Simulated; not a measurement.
# Dielectric response of LiCl (001) films, part 3 of 3

Aim: the electronic and static ε of rocksalt LiCl (001) from films of several thicknesses in a field.

Plane-wave DFT, PBE, built-in PAW (the session's first sound run).

So far. Step 26 (Response with the atoms relaxed, 16 atoms, units 8): The induced dipole is that of a conductor 19.58 Å thick. Step 29 (The bulk crystal): The gap is 6.29 eV.

### 30. Band edges against the vacuum, levels PBE

This step: plane-wave DFT, PBE, built-in PAW; band edges against the vacuum, bulk levels by PBE.

System of this step: LiCl (001), 8 units. The cell holds 16 atoms: 8 Li and 8 Cl. Its edges and angles: a = 3.635 Å, b = 3.635 Å, c = 35.990 Å, α = 90.0°, β = 90.0°, γ = 90.0°. It derives from LiCl (rocksalt LiCl). Vacuum lies along c.

The averaged potential in the middle of the thickest slab ties the bulk's levels to the vacuum level.

Contents of align.yaml:

```yaml
surface:
  bulk: { run: bulk.run }
  slab: { run: end8.run, axis: 3 }
  face: plus
  period: 2.57
```

The run is started by

```sh
$ dft align-bands align.yaml -- --threads 8 --pin off
```

It took 0.09 s on 8 threads of Arm Neoverse V1, shared host.

Numbers from this step:

* ionisation energy: 7.069 eV
* electron affinity: 0.7790 eV
* slab level shift: -0.03227 eV

Check by hand: ionisation energy less affinity, 7.07 − (0.78) = 6.29 eV, is the bulk gap at this level.

The program warns that the averaged potential varies by 0.06 eV in the slab's middle, which these edges carry as an error.

### 31. The bulk with HSE06, k-mesh 6×6×6

This step: plane-wave DFT, HSE06, built-in PAW.

System of this step: rocksalt LiCl. Symmetry: Fm-3m, No. 225, cubic system. Conventional cell: a = 5.140 Å, b = 5.140 Å, c = 5.140 Å, α = 90.00°, β = 90.00°, γ = 90.00°. Li has 6 Cl at 2.57 Å nearest. Nearest to Cl lie 6 Li at 2.57 Å. Farther neighbours and most contacts between anions are not listed.

A hybrid functional removes part of the gap error, and is affordable in the small bulk cell.

Contents of input.yaml:

```yaml
crystal:
  lattice:
    - [0.0, 2.57, 2.57]
    - [2.57, 0.0, 2.57]
    - [2.57, 2.57, 0.0]
  atoms:
    - { symbol: Li, position: [0.0, 0.0, 0.0] }
    - { symbol: Cl, position: [0.5, 0.5, 0.5] }
kpoints:
  mp_grid: { grid: [6, 6, 6] }
hamiltonian:
  xc: hse06
scf:
  occupations: { method: fixed }
  convergence: { dr2_threshold: 1.0e-08 }
output:
  eigenvalues: true
checkpoint:
  write: bulk-hse.run
  compress: false
  write_wavefunctions: false
```

The run is started by

```sh
$ dft run input.yaml --threads 8 --pin off --max-ram 12288MiB --backend cpu --events-out ev --progress --plain --runs-dir out
```

Elapsed: 4.2 s, on 8 threads; peak memory 0.86 GiB; 24 s of CPU time.

A gap read on the k-mesh alone can miss the band edges.

This step gave:

```
gap on the k-mesh : 7.688 eV
```

The gap is 7.69 eV.

### 32. Band edges against the vacuum, levels HSE06

This step: plane-wave DFT, PBE, built-in PAW; band edges against the vacuum, bulk levels by HSE06.

System of this step: LiCl (001), 8 units. The cell holds 16 atoms: 8 Li and 8 Cl. Cell: a = 3.635 Å, b = 3.635 Å, c = 35.990 Å, α = 90.0°, β = 90.0°, γ = 90.0°. It derives from LiCl (rocksalt LiCl). Vacuum lies along c.

The same line-up with the hybrid's levels.

Contents of align.yaml:

```yaml
surface:
  bulk: { run: bulk.run, levels_from: { run: bulk-hse.run } }
  slab: { run: end8.run, axis: 3 }
  face: plus
  period: 2.57
```

The run is started by

```sh
$ dft align-bands align.yaml -- --threads 8 --pin off
```

Run time: 0.12 s. Hardware: 8 threads.

This step gave:

```yaml
ionisation_energy: 8.031 eV
electron_affinity: 0.3431 eV
```

Check by hand: ionisation energy less affinity, 8.03 − (0.34) = 7.69 eV, is the bulk gap at this level.

The program warns that the averaged potential varies by 0.06 eV in the slab's middle, which these edges carry as an error.

### 33. A changed input

This step: plane-wave DFT, PBE, built-in PAW.

System of this step: LiCl (001), 3 units. The cell holds 6 atoms: 3 Li and 3 Cl. Its edges and angles: a = 3.635 Å, b = 3.635 Å, c = 23.140 Å, α = 90.0°, β = 90.0°, γ = 90.0°. It derives from LiCl (rocksalt LiCl). Vacuum lies along c.

A run with a changed input: it repeats the earlier run at 0.1 V/Å, 3 units with efield.dipole_correction from true to false.

Contents of input.yaml:

```yaml
crystal:
  lattice:
    - [3.63452886, 0.0, 0.0]
    - [0.0, 3.63452886, 0.0]
    - [0.0, 0.0, 23.14]
  atoms:
    - { symbol: Li, position: [0.5, 0.5, 0.3939600456] }
    - { symbol: Cl, position: [0.0, 0.0, 0.3867343138] }
    - { symbol: Li, position: [0.0, 0.0, 0.4999999984] }
    - { symbol: Cl, position: [0.5, 0.5, 0.499999996] }
    - { symbol: Li, position: [0.5, 0.5, 0.6060399598] }
    - { symbol: Cl, position: [0.0, 0.0, 0.6132656864] }
kpoints:
  mp_grid: { grid: [8, 8, 1] }
hamiltonian:
  xc: pbe
scf:
  occupations: { method: fixed }
  convergence: { dr2_threshold: 1.0e-10 }
efield:
  axis: 3
  dipole_correction: false
  ramp_position: 0.97
  ramp_width: 0.06
  amplitude: 0.1
output:
  write_potential: true
  write_density: true
  volumetric_format: npy
```

The run is started by

```sh
$ dft run input.yaml --threads 8 --pin off --max-ram 12288MiB --backend cpu --events-out ev --progress --plain --runs-dir out
```

Elapsed: 4.7 s, on 8 threads; peak memory 0.63 GiB.

| quantity | this run | earlier run | difference |
| --- | --- | --- | --- |
| dipole along the normal (e·Å) | 0.05162 | 0.03954 | 0.012 |
| gap on the k-mesh (eV) | 5.510 | 5.590 | -0.080 |

With the dipole correction off, the periodic images add a field of their own to the typed one.

What moves beyond 0.01 in its unit (for the dipole 0.5 % and 5e-5 e·Å): dipole along the normal (+0.0121 e·Å) and gap on the k-mesh (-0.08 eV).

These numbers are not those of the isolated slab.

### 34. The same run with other settings

Another changed input: it repeats the earlier run at 0.1 V/Å, 3 units with efield.dipole_correction from true to false and efield.amplitude from 0.1 to -0.2.

Edit input.yaml of step 33 so:

```diff
@@ -24,3 +24,3 @@
   ramp_width: 0.06
-  amplitude: 0.1
+  amplitude: -0.2
 output:
```

Elapsed: 4.7 s, on 8 threads; peak memory 0.65 GiB; 26 s of CPU time.

| quantity | this run | earlier run | difference |
| --- | --- | --- | --- |
| dipole along the normal (e·Å) | -0.1033 | 0.03954 | -0.14 |
| gap on the k-mesh (eV) | 5.099 | 5.590 | -0.49 |

The applied field differs between the two, so the dipoles differ in any case.

With the dipole correction off, the periodic images add a field of their own to the typed one.

Besides the dipole, what moves beyond 0.01 in its unit (for the dipole 0.5 % and 5e-5 e·Å): gap on the k-mesh (-0.491 eV).

These numbers are not those of the isolated slab.

### 35. Results

| Property | Result |
| --- | --- |
| electronic ε from the thickness series | 2.94 |
| static ε from the thickness series | 13.6 |
| local electronic ε, middle of 8 units | 2.95 |
| ionisation energy, levels by PBE | 7.07 eV |
| electron affinity, levels by PBE | 0.779 eV |
| ionisation energy, levels by HSE06 | 8.03 eV |
| electron affinity, levels by HSE06 | 0.343 eV |

What this shows: The films give an electronic ε of 2.94 and a static ε of 13.6. The slope of the series and the field inside the thickest film give 2.94 and 2.95, in agreement. Ions raise ε from 2.94 to 13.6. HSE06 levels deepen the valence edge by 0.96 eV on the same PBE surface dipole. The alignment warns that the averaged potential still varies by 0.06 eV in the slab's middle, which the band edges carry as an error. The in-plane lattice constants are held at typed bulk values. Semilocal functionals tend to overestimate the electronic ε a little.

[Logs are printed without paths, hosts, clocks, repeated set-up lines and the standing remarks that a program may print on its own settings, such as how far it seeks lower states.]

[Hosts, paths, dates, database ids (printed as entryN), source tags and the programs' standing remarks are cut or masked in the printed files.]

[Maps of the electrostatic potential energy from the program leave out the sawtooth potential of an applied field or a dipole correction, so their vacuum need not be flat; planar profiles and work functions include it.]
